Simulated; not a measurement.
# InP (F-43m): zone-centre modes under pressure

Aim: how do the optical modes of InP (F-43m) move with volume?

Calculated with an electronic-structure code; DFT PBE, scalar-relativistic, plane waves, PAW; PAW set soft_1.

The database entry behind the starting cell differs from later determinations by our own check (0.1 to 0.3 % short, probably kX units), so it need not match the best structure at ambient conditions.

**1. The structure**

The structure is cubic, space group F-43m (No. 216). The conventional cell has a = 5.861 Å, b = 5.861 Å, c = 5.861 Å, α = 90.00°, β = 90.00°, γ = 90.00°. Nearest to P lie 4 In at 2.54 Å. In has 4 P at 2.54 Å nearest. Farther neighbours are not listed.

**2. Bringing the structure to rest**

Harmonic phonons are second derivatives at a point where the forces vanish, and they are wanted at zero stress, so atoms and cell are relaxed first.

File input.yaml:

```yaml
crystal:
  lattice:
    - [0.0, 2.9305, 2.9305]
    - [2.9305, 0.0, 2.9305]
    - [2.9305, 2.9305, 0.0]
  atoms:
    - { symbol: P, position: [0.75, 0.75, 0.75] }
    - { symbol: In, position: [0.0, 0.0, 0.0] }
kpoints:
  mp_grid: { grid: [8, 8, 8] }
hamiltonian:
  xc: pbe
  pseudopotentials: { kind: paw, paw: { folder: soft_1 } }
scf:
  occupations: { method: gaussian, width: 0.02 }
output:
  forces: true
  stress: true
  eigenvalues: true
  write_density: true
  write_potential: true
  elf: true
  volumetric_format: npy
relax:
  adjacent_minimum: "off"
  f_tol: 0.005
  max_steps: 80
  cell: { stress_tol: 0.05 }
```

On the command line:

```sh
dft run input.yaml --threads 4 --pin off --max-ram 10240MiB --backend cpu --events-out ev --progress --plain --runs-dir out
```

Numbers of over 12 decimals in the logs are rounded to 6 here.

What it wrote:

```text
Engine: dft, x86_64-unknown-linux-gnu
Pseudopotentials: kind: paw
Pseudopotential: P, paw, valence charge 5, recommended cutoff 420 eV (normal), soft_1/P.paw
Pseudopotential: In, paw, valence charge 13, recommended cutoff 420 eV (normal), soft_1/In.paw
Functional definition: PBE
  parameter kappa = 0.804
  parameter beta = 0.066725
  exchange = pbe_x(kappa = kappa, mu = beta*pi^2/3)
  correlation = pbe_c(beta = beta)
Crystal: 2 atoms, lattice volume = 50.333 Å³
Basis set: ecut = 420 eV, 941 PW (Γ), exchange–correlation on 60×60×60 points (8 copies of the dense FFT grid, shifted against one another)
Bands: 13, of which v1, the nominal top of the filled ones, is band 9 counted from 1 (8 counted from 0)
Symmetry: 24 space group operations
Space group: F-43m (ITA 216), of the structure as read, at distance tolerance 3.7e-5 Å
k-points: 29 of 512 (time reversal used)
Non-local potential: P, projectors of the file, l = 0: 2, l = 1: 2, l = 2: 1
Non-local potential: In, projectors of the file, l = 0: 2, l = 1: 2, l = 2: 2, l = 3: 1
PAW form: soft (Blöchl's): semilocal exchange-correlation on the pseudo side does not see the compensation charge
PAW one-centre angular grid: P, 110 points (default); XC on 64 Gauss nodes
PAW one-centre angular grid: In, 590 points (default); XC on 64 Gauss nodes
Initial density: superposition of atomic densities (chi_scale 0.1, normalization cell, long waves kept (reshape's long-wave potential 0.00 eV rms))
Initial wavefunctions: pseudopotential atomic-orbital guess
Functional: x = pbe(κ = 0.804, μ = 0.219515), c = pbe(β = 0.066725)
SCF iter   1: F=—  HF=-6354.275951 eV  |F-HF|=—  |Δ(HF+E_count)|=         —  Δρ=3.48e-2  dr2=8.78e-1  ethr=3.10e-3  ⟨swp⟩=6.6  Hψ=2636  notcnv=0
preconditioner: auto → none  [insulator: Δε(μ)=0.994 eV  Ē_g=14.497 eV  σ=0.020 eV  W_gap=1.00  n_scr=14 (ndim 8)  ℏωp=22.2 eV  f_vac=0.000  D(μ)=0.00/eV (n_scr^D=0)  ε∞_Penn≈3.3]
SCF iter   2: F=—  HF=-6354.057158 eV  |F-HF|=—  |Δ(HF+E_count)|=   2.19e-1  Δρ=1.59e-2  dr2=8.99e-2  ethr=3.10e-3  ⟨swp⟩=3.2  Hψ=913  notcnv=0
SCF iter   3: F=—  HF=-6354.048755 eV  |F-HF|=—  |Δ(HF+E_count)|=   8.40e-3  Δρ=6.30e-3  dr2=1.45e-2  ethr=4.99e-4  ⟨swp⟩=2.6  Hψ=659  notcnv=0
SCF iter   4: F=—  HF=-6354.048951 eV  |F-HF|=—  |Δ(HF+E_count)|=   1.96e-4  Δρ=1.05e-3  dr2=3.82e-4  ethr=8.06e-5  ⟨swp⟩=3.7  Hψ=781  notcnv=0
SCF iter   5: F=—  HF=-6354.048864 eV  |F-HF|=—  |Δ(HF+E_count)|=   8.63e-5  Δρ=2.35e-4  dr2=1.28e-5  ethr=2.12e-6  ⟨swp⟩=2.0  Hψ=648  notcnv=0
SCF iter   6: F=—  HF=-6354.048884 eV  |F-HF|=—  |Δ(HF+E_count)|=   1.94e-5  Δρ=2.71e-5  dr2=2.54e-7  ethr=7.13e-8  ⟨swp⟩=3.0  Hψ=653  notcnv=0
SCF iter   7: F=-6354.048884 eV  HF=-6354.048884 eV  |F-HF|=7.99e-10  |Δ(HF+E_count)|=   5.44e-8  Δρ=3.09e-6  dr2=4.52e-9  ethr=5.56e-10  ⟨swp⟩=11.7  Hψ=3061  notcnv=0
SCF 1 converged in 7 iterations: F = -6354.048884 eV  dr2 = 4.52e-9
  greatest PAW one-centre occupation: 0.981 electrons in one spin orbital (limit 2), on the In atom at site 1 (counted from 0), in its partial waves of l = 2
relax step   1: F+E_penalty+E_count = -6354.04888379 eV  Δ(F+E_penalty+E_count) = +0.000e0 eV  max|allowed force component| = 2.498e-16 eV/Å  Δτ_max = 0.0000 Å  P = +3.347 GPa  Ω = 50.333 Å³  (7 SCF iters, dr2 threshold 1.00e-7 eV, accepted)
Crystal: 2 atoms, lattice volume = 53.217 Å³
Basis set: ecut = 420 eV, 1037 PW (Γ), exchange–correlation on 60×60×60 points (8 copies of the dense FFT grid, shifted against one another)
Initial density: handed on by an earlier stage of this run
Initial wavefunctions: those handed on with the density
iter 1 solved again at ethr=3.49e-5 eV; its pass at ethr=3.10e-3 eV (dr2=6.27e-3 eV) is discarded
SCF iter   1: F=—  HF=-6354.075147 eV  |F-HF|=—  |Δ(HF+E_count)|=         —  Δρ=2.43e-3  dr2=6.05e-3  ethr=3.49e-5  ⟨swp⟩=2.0  Hψ=2999  notcnv=0
preconditioner: auto → none  [insulator: Δε(μ)=0.392 eV  Ē_g=14.525 eV  σ=0.020 eV  W_gap=1.00  n_scr=14 (ndim 8)  ℏωp=21.6 eV  f_vac=0.030  D(μ)=0.00/eV (n_scr^D=0)  ε∞_Penn≈3.2]
SCF iter   2: F=—  HF=-6354.073845 eV  |F-HF|=—  |Δ(HF+E_count)|=   1.30e-3  Δρ=9.26e-4  dr2=4.96e-4  ethr=3.36e-5  ⟨swp⟩=2.5  Hψ=632  notcnv=0
SCF iter   3: F=—  HF=-6354.073863 eV  |F-HF|=—  |Δ(HF+E_count)|=   1.80e-5  Δρ=3.89e-4  dr2=8.26e-5  ethr=2.76e-6  ⟨swp⟩=3.0  Hψ=655  notcnv=0
SCF iter   4: F=—  HF=-6354.073908 eV  |F-HF|=—  |Δ(HF+E_count)|=   4.47e-5  Δρ=2.00e-4  dr2=2.21e-5  ethr=4.59e-7  ⟨swp⟩=2.9  Hψ=666  notcnv=0
SCF iter   5: F=—  HF=-6354.073914 eV  |F-HF|=—  |Δ(HF+E_count)|=   6.18e-6  Δρ=4.33e-5  dr2=1.04e-6  ethr=1.23e-7  ⟨swp⟩=3.0  Hψ=665  notcnv=0
SCF iter   6: F=-6354.073915 eV  HF=-6354.073915 eV  |F-HF|=1.12e-8  |Δ(HF+E_count)|=   9.20e-7  Δρ=4.30e-6  dr2=1.35e-8  ethr=1.11e-9  ⟨swp⟩=12.6  Hψ=3239  notcnv=0
SCF 2 converged in 6 iterations: F = -6354.073915 eV  dr2 = 1.35e-8
  Residual-converged pass: ⟨swp⟩=1.1  Hψ=495  notcnv=0  max |occ|·‖R‖ = 6.9e-9 eV (tolerance 1.0e-8 eV)  dr2=1.35e-8  dr2_onsite=5.47e-10  max |Δocc| = 1.6e-52
relax step   2: F+E_penalty+E_count = -6354.07391519 eV  Δ(F+E_penalty+E_count) = -2.503e-2 eV  max|allowed force component| = 9.252e-17 eV/Å  Δτ_max = 0.0000 Å  P = -0.340 GPa  Ω = 53.217 Å³  energy of the carried Pulay correction = -3.133e-4 eV  (6 SCF iters, dr2 threshold 2.00e-7 eV, accepted)
Crystal: 2 atoms, lattice volume = 52.937 Å³
iter 1 solved again at ethr=2.65e-7 eV; its pass at ethr=3.10e-3 eV (dr2=4.77e-5 eV) is discarded
SCF iter   1: F=—  HF=-6354.074282 eV  |F-HF|=—  |Δ(HF+E_count)|=         —  Δρ=2.21e-4  dr2=4.90e-5  ethr=2.65e-7  ⟨swp⟩=2.8  Hψ=2810  notcnv=0
preconditioner: auto → none  [insulator: Δε(μ)=0.440 eV  Ē_g=14.529 eV  σ=0.020 eV  W_gap=1.00  n_scr=14 (ndim 8)  ℏωp=21.7 eV  f_vac=0.019  D(μ)=0.00/eV (n_scr^D=0)  ε∞_Penn≈3.2]
SCF iter   2: F=—  HF=-6354.074269 eV  |F-HF|=—  |Δ(HF+E_count)|=   1.26e-5  Δρ=8.45e-5  dr2=4.01e-6  ethr=2.65e-7  ⟨swp⟩=2.0  Hψ=486  notcnv=0
SCF iter   3: F=—  HF=-6354.074269 eV  |F-HF|=—  |Δ(HF+E_count)|=   4.47e-8  Δρ=3.51e-5  dr2=6.46e-7  ethr=2.23e-8  ⟨swp⟩=3.0  Hψ=645  notcnv=0
SCF iter   4: F=-6354.074270 eV  HF=-6354.074270 eV  |F-HF|=1.01e-8  |Δ(HF+E_count)|=   2.71e-7  Δρ=1.81e-5  dr2=1.74e-7  ethr=1.11e-9  ⟨swp⟩=10.9  Hψ=2981  notcnv=0
SCF 3 converged in 4 iterations: F = -6354.074270 eV  dr2 = 1.74e-7
relax step   3: F+E_penalty+E_count = -6354.07426960 eV  Δ(F+E_penalty+E_count) = -3.544e-4 eV  max|allowed force component| = 8.558e-17 eV/Å  Δτ_max = 0.0000 Å  P = -0.030 GPa  Ω = 52.937 Å³  energy of the carried Pulay correction = -2.837e-4 eV  (4 SCF iters, dr2 threshold 2.00e-7 eV, accepted)
Initial wavefunctions: pseudopotential atomic-orbital guess (no wavefunctions were taken with the density)
iter 1 solved again at ethr=9.75e-7 eV; its pass at ethr=3.10e-3 eV (dr2=1.75e-4 eV) is discarded
SCF iter   1: F=—  HF=-6354.074313 eV  |F-HF|=—  |Δ(HF+E_count)|=         —  Δρ=1.42e-4  dr2=5.97e-7  ethr=9.75e-7  ⟨swp⟩=3.5  Hψ=3805  notcnv=0
eigensolver tolerance schedule: the retry pair's looser diagonalisation over-reported the residual by 292.99 of it (diagonalisation noise at 0.10 of the residual, at the tolerance the schedule requests for it); recorded, not acted on — ethr = c·dr2/N_el stays at c = 1.0e-1
preconditioner: auto → none  [insulator: Δε(μ)=0.438 eV  Ē_g=14.530 eV  σ=0.020 eV  W_gap=1.00  n_scr=14 (ndim 8)  ℏωp=21.7 eV  f_vac=0.020  D(μ)=0.00/eV (n_scr^D=0)  ε∞_Penn≈3.2]
SCF iter   2: F=—  HF=-6354.074504 eV  |F-HF|=—  |Δ(HF+E_count)|=   1.91e-4  Δρ=7.10e-5  dr2=1.47e-7  ethr=3.32e-9  ⟨swp⟩=2.7  Hψ=657  notcnv=0
SCF iter   3: F=—  HF=-6354.074568 eV  |F-HF|=—  |Δ(HF+E_count)|=   6.35e-5  Δρ=9.96e-6  dr2=2.37e-8  ethr=8.15e-10  ⟨swp⟩=2.5  Hψ=561  notcnv=0
SCF iter   4: F=—  HF=-6354.074569 eV  |F-HF|=—  |Δ(HF+E_count)|=   9.10e-7  Δρ=2.41e-6  dr2=6.57e-10  ethr=1.32e-10  ⟨swp⟩=2.0  Hψ=638  notcnv=0
SCF iter   5: F=-6354.074569 eV  HF=-6354.074569 eV  |F-HF|=2.28e-10  |Δ(HF+E_count)|=   5.48e-8  Δρ=3.11e-7  dr2=1.98e-11  ethr=1.00e-12  ⟨swp⟩=6.3  Hψ=2242  notcnv=0
SCF 4 converged in 5 iterations: F = -6354.074569 eV  dr2 = 1.98e-11
relax step   4: F+E_penalty+E_count = -6354.07456885 eV  Δ(F+E_penalty+E_count) = -2.992e-4 eV  max|allowed force component| = 6.476e-17 eV/Å  Δτ_max = 0.0000 Å  P = -0.029 GPa  Ω = 52.937 Å³  stress off target by 2.94e-2 GPa  SCF on the basis re-selected at this cell (its energy is not comparable with the rows above)  (5 SCF iters)
basis re-selected at this cell: Δ(F+E_penalty+E_count) = -2.992e-4 eV, ΔP = +0.001 GPa vs the last step (what re-selecting the basis moved, of the pressure what is left beyond the Pulay correction that the steps carried, after the strain that the cell walked since its last selection, with what the two solves' SCF thresholds leave and, on support functions, any second-order correction that the steps lacked; it is no m [...]
SCF converged after 5 iterations
Free energy (F): -6354.074569 eV
Harris-Foulkes:  -6354.074569 eV  (|F-HF|=2.28e-10)
Internal energy: -6354.074569 eV  (E = F + TS)
E sigma→0 (E₀):  -6354.074569 eV
Fermi energy:    6.625783 eV
--- Per-component energies (eV) ---
  E_band       = -60.661946
  E_kinetic    = 286.147800
  E_local      = -1361.332320  (includes V_loc(G=0)·N_el)
  E_nonlocal   = 359.524497
  E_hartree    = 545.127005
  E_xc         = -214.821105
  E_vxc        = -149.115770  (∫ρ·V_xc dr)
  E_paw        = -4768.362492  (= ΣΔE_a)
  E_vpaw       = -286.140249  (= ΣTr[D̂ρ^β])
  E_aug_tail   = 0.000141  (compensation charges beyond the density's cutoff)
  E_ewald      = -1200.358094
  E_smearing   = -0.000000  (= −TS)
  E_closure    = -0.000000  (closes the sum)
  Σ components = -6354.074569   (vs F -6354.074569, Δ=0.00e0)
--- Forces (eV/Å), atoms counted from 1 ---
  atom   1  P      0.00000000    -0.00000000    -0.00000000
  atom   2  In    -0.00000000    -0.00000000     0.00000000
  max |Σ_I F_I| component: 9.25e-17 eV/Å
--- Stress (GPa, compression-positive) ---
       -0.029420      -0.000000       0.000000
        0.000000      -0.029420       0.000000
        0.000000       0.000000      -0.029420
  P = ⅓ Tr σ = -0.0294 GPa (-0.294 kbar)
--- Band table (eV; the first three rows and the last of 29) ---
  k-point 0: bands = [... 5 lower, -4.7773, 6.4061, 6.4061, 6.4061, 6.8445, 10.4920, 10.4920, 10.4920]
  k-point 1: bands = [... 5 lower, -4.6129, 4.8554, 6.2356, 6.2356, 7.8624, 10.6054, 10.7516, 10.7516]
  k-point 2: bands = [... 5 lower, -4.1550, 3.0589, 5.8922, 5.8922, 8.0567, 11.1591, 11.1591, 11.5835]
  k-point 28: bands = [... 5 lower, -2.5541, 1.0086, 3.6598, 3.7152, 10.5792, 10.6910, 11.8468, 12.6113]
--- Relaxed structure (3 steps of the walk, 3 accepted, 1 SCFs on fresh bases) ---
  F+E_penalty+E_count = -6354.07456885 eV   max|allowed force component| = 6.476e-17 eV/Å   (the final SCF, on the basis selected at the relaxed cell)
  cell:  # Å, volume = 52.9369 Å³
    - [0, 2.980182, 2.980182]
    - [2.980182, 0, 2.980182]
    - [2.980182, 2.980182, 0]
  atoms:
    - { symbol: P, position: [0.75, 0.75, 0.75] }
    - { symbol: In, position: [0, 0, 0] }
```

Wall time 1.9 s (4 threads of AMD EPYC 9B14 (Zen 4), shared host); peak memory 0.41 GiB.

Relaxation path:

```tsv
step	energy less that of the first step (eV)	largest force component (eV/Å)	pressure (GPa)	volume (Å³)
1	0.0000	0.0000	3.35	50.33
2	-0.0250	0.0000	-0.34	53.22
3	-0.0254	0.0000	-0.03	52.94
4*	-0.0257	0.0000	-0.03	52.94
```

Relaxation steps marked * repeat the geometry before them on a plane-wave basis chosen anew for their cell, so energy and pressure can jump there.

Forces are held to the 24 operations that the run works with; a distortion that breaks them can't arise in this run.

```tsv
conventional cell, symmetrised	before	after	change
a (Å)	5.861	5.960	+1.7 %
b (Å)	5.861	5.960	+1.7 %
c (Å)	5.861	5.960	+1.7 %
volume (Å³/atom)	25.17	26.47	+5.2 %
```

Final coordinates:

```xyz
2
Lattice="0.0000 2.9802 2.9802 2.9802 0.0000 2.9802 2.9802 2.9802 0.0000" Properties=species:S:1:pos:R:3 pbc="T T T"
P     4.4703    4.4703    4.4703
In    0.0000    0.0000    0.0000
```

Numbers from this step:

```yaml
pressure: -0.02942 GPa
gap_on_the_k_mesh: 0.4384 eV
volume_per_atom: 26.47 Å³
```

Valence density in the ac plane of a cell with a along [110], b along [-110] and c along [001] of the cube at fractional y = 0.000, with atoms of P and In within 0.2 Å of it. It is the smooth field of the valence electrons, not physical close to the nuclei.

Values in units of 1e0 e/Å³, 9 rows by 16 columns, each cell a mean:
```
5.4 1.5 0.2 0.1 0.1 0.1 0.7 4.2 5.4 1.5 0.2 0.1 0.1 0.1 0.7 4.2
0.4 0.2 0.1 0.0 0.0 0.0 0.1 0.4 0.4 0.2 0.1 0.0 0.0 0.0 0.1 0.4
0.1 0.0 0.0 0.0 0.0 0.0 0.0 0.1 0.1 0.0 0.0 0.0 0.0 0.0 0.0 0.1
0.0 0.0 0.0 0.0 0.0 0.0 0.0 0.0 0.0 0.0 0.0 0.0 0.0 0.0 0.0 0.0
0.0 0.0 0.1 0.1 0.2 0.1 0.0 0.0 0.0 0.0 0.1 0.1 0.2 0.1 0.0 0.0
0.0 0.1 0.3 0.5 0.6 0.4 0.1 0.0 0.0 0.1 0.3 0.5 0.6 0.4 0.1 0.0
0.1 0.2 0.5 0.4 0.3 0.6 0.3 0.1 0.1 0.2 0.5 0.4 0.3 0.6 0.3 0.1
1.0 0.5 0.5 0.6 0.6 0.6 0.4 0.8 1.0 0.5 0.5 0.6 0.6 0.6 0.4 0.8
7.1 2.0 0.3 0.3 0.3 0.3 1.0 5.6 7.1 2.0 0.3 0.3 0.3 0.3 1.0 5.6
```
Columns run along a (8.4 Å), rows up along c (6.0 Å), edges of the conventional cell, whose origin can differ from the input's. Atoms in or near the plane, at fractional coordinates: P at (0.75, 0.25), P at (0.25, 0.25), In at (0.50, 0.00), In at (0.00, 0.00).

ELF in the ac plane of a cell with a along [110], b along [-110] and c along [001] of the cube at fractional y = 0.000, with atoms of P and In within 0.2 Å of it. It is the smooth field of the valence electrons, not physical close to the nuclei.

Ten even steps from '_' (0.01) to '@' (0.86), each cell a mean:
```
__..::::::::::::::::..____..::::::::::::::::..__
..::::::..____..::::::::..::::::..____..::::::::
::::::..________..::::::::::::..________..::::::
::::..____________....::::::..____________....::
....__________________......__________________..
________________________________________________
__________......__________________......________
______..::====--::____________..::====--::______
____..--**##%%##++::________..--**##%%##++::____
__..--**%%%%%%%%##++::____..--**%%%%%%%%##++::__
__::++%%##++==**%%##--..__::++%%##++==**%%##--..
..--##@@**..__--%%%%++::..--##@@**..__--%%%%++::
::--**@@%%--..**@@%%==::::--**@@%%--..**@@%%==::
::::==%%@@%%##@@@@**::::::::==%%@@%%##@@@@**::::
__..::++%%@@@@@@##--::..__..::++%%@@@@@@##--::..
____::--++******==::..______::--++******==::..__
```
Columns run along a (8.4 Å), rows up along c (6.0 Å), edges of the conventional cell, whose origin can differ from the input's. Atoms in or near the plane, at fractional coordinates: P at (0.75, 0.25), P at (0.25, 0.25), In at (0.50, 0.00), In at (0.00, 0.00).

Electrostatic potential energy in the ac plane of a cell with a along [110], b along [-110] and c along [001] of the cube at fractional y = 0.000, with atoms of P and In within 0.2 Å of it. With pseudopotentials it is smooth inside the atoms' cores, unlike the true potential.

Ten even steps from '_' (-40 eV) to '@' (11 eV), each cell a mean:
```
....==%%@@@@@@@@%%**::......==%%@@@@@@@@%%**::..
::--**%%@@@@@@@@@@##++::::--**%%@@@@@@@@@@##++::
**##%%@@@@@@@@@@@@@@%%****##%%@@@@@@@@@@@@@@%%**
@@@@@@@@@@@@@@@@@@@@@@@@@@@@@@@@@@@@@@@@@@@@@@@@
@@@@@@@@@@@@@@@@@@@@@@@@@@@@@@@@@@@@@@@@@@@@@@@@
@@@@@@@@@@@@@@@@@@@@@@@@@@@@@@@@@@@@@@@@@@@@@@@@
@@@@@@@@@@@@@@@@@@@@@@@@@@@@@@@@@@@@@@@@@@@@@@@@
@@@@@@@@@@@@@@@@@@@@@@@@@@@@@@@@@@@@@@@@@@@@@@@@
@@@@@@@@@@@@@@@@@@@@@@@@@@@@@@@@@@@@@@@@@@@@@@@@
@@@@@@@@%%****##%%@@@@@@@@@@@@@@%%****##%%@@@@@@
@@@@@@%%==..__::##@@@@@@@@@@@@%%==..__::##@@@@@@
@@@@@@##::______++%%@@@@@@@@@@##::______++%%@@@@
%%%%%%##::______++%%%%%%%%%%%%##::______++%%%%%%
==++##%%**--::==##%%**++==++##%%**--::==##%%**++
..::++%%%%%%##%%%%##--::..::++%%%%%%##%%%%##--::
....==##@@@@@@@@%%**::......==##@@@@@@@@%%**::..
```
Columns run along a (8.4 Å; values clipped at the 3rd and 97th percentile), rows up along c (6.0 Å), edges of the conventional cell, whose origin can differ from the input's. Atoms in or near the plane, at fractional coordinates: P at (0.75, 0.25), P at (0.25, 0.25), In at (0.50, 0.00), In at (0.00, 0.00).

In this step the volume went from 25.17 to 26.47 Å³/atom.

**3. Bringing the structure to rest**

The relaxation is repeated from its end, on the mesh and smearing that suit the cell and gap now reached.

input.yaml, the sections that differ from step 2:

```yaml
crystal:
  lattice:
    - [0.0, 2.9801820402, 2.9801820402]
    - [2.9801820402, 0.0, 2.9801820402]
    - [2.9801820402, 2.9801820402, 0.0]
  atoms:
    - { symbol: P, position: [0.75, 0.75, 0.75] }
    - { symbol: In, position: [0.0, 0.0, 0.0] }
kpoints:
  mp_grid: { grid: [10, 10, 10] }
# hamiltonian, scf, output, relax: as in step 2
```

What it wrote:

```text
[...]
Crystal: 2 atoms, lattice volume = 52.937 Å³
Basis set: ecut = 420 eV, 1037 PW (Γ), exchange–correlation on 60×60×60 points (8 copies of the dense FFT grid, shifted against one another)
Bands: 13, of which v1, the nominal top of the filled ones, is band 9 counted from 1 (8 counted from 0)
Symmetry: 24 space group operations
[...]
k-points: 47 of 1000 (time reversal used)
[...]
k-point 46: bands = [... 5 lower, -2.5617, 0.9935, 3.7105, 3.7582, 10.1940, 10.2894, 12.4180, 12.9361]
--- Relaxed structure (1 steps of the walk, 1 accepted, 1 SCFs on fresh bases) ---
[...]
cell:  # Å, volume = 52.9369 Å³
    - [0.0, 2.9801820402, 2.9801820402]
    - [2.9801820402, 0.0, 2.9801820402]
    - [2.9801820402, 2.9801820402, 0.0]
  atoms:
    - { symbol: P, position: [0.750000, 0.750000, 0.750000] }
    - { symbol: In, position: [0.0, 0.0, 0.0] }
[key lines of the parts left out:]
SCF converged after 5 iterations
Free energy (F): -6354.076372 eV
Fermi energy:    6.624723 eV
P = ⅓ Tr σ = -0.0206 GPa (-0.206 kbar)
```

Wall time 1.5 s (4 threads); peak memory 0.43 GiB.

Little changed from the start: no atom moved by 0.005 Å and no cell edge by 0.1 %.

This step gave:

| Quantity | Value |
| --- | --- |
| pressure | -0.02058 GPa |
| gap on the k-mesh | 0.4389 eV |

In this step the volume went from 26.47 to 26.47 Å³/atom.

(Continued in part 2 of 3.)

[Logs are printed without paths, hosts, clocks, repeated set-up lines and the standing remarks that a program may print on its own settings, such as how far it seeks lower states.]

[Hosts, paths, dates, database ids (printed as entryN), source tags and the programs' standing remarks are cut or masked in the printed files.]
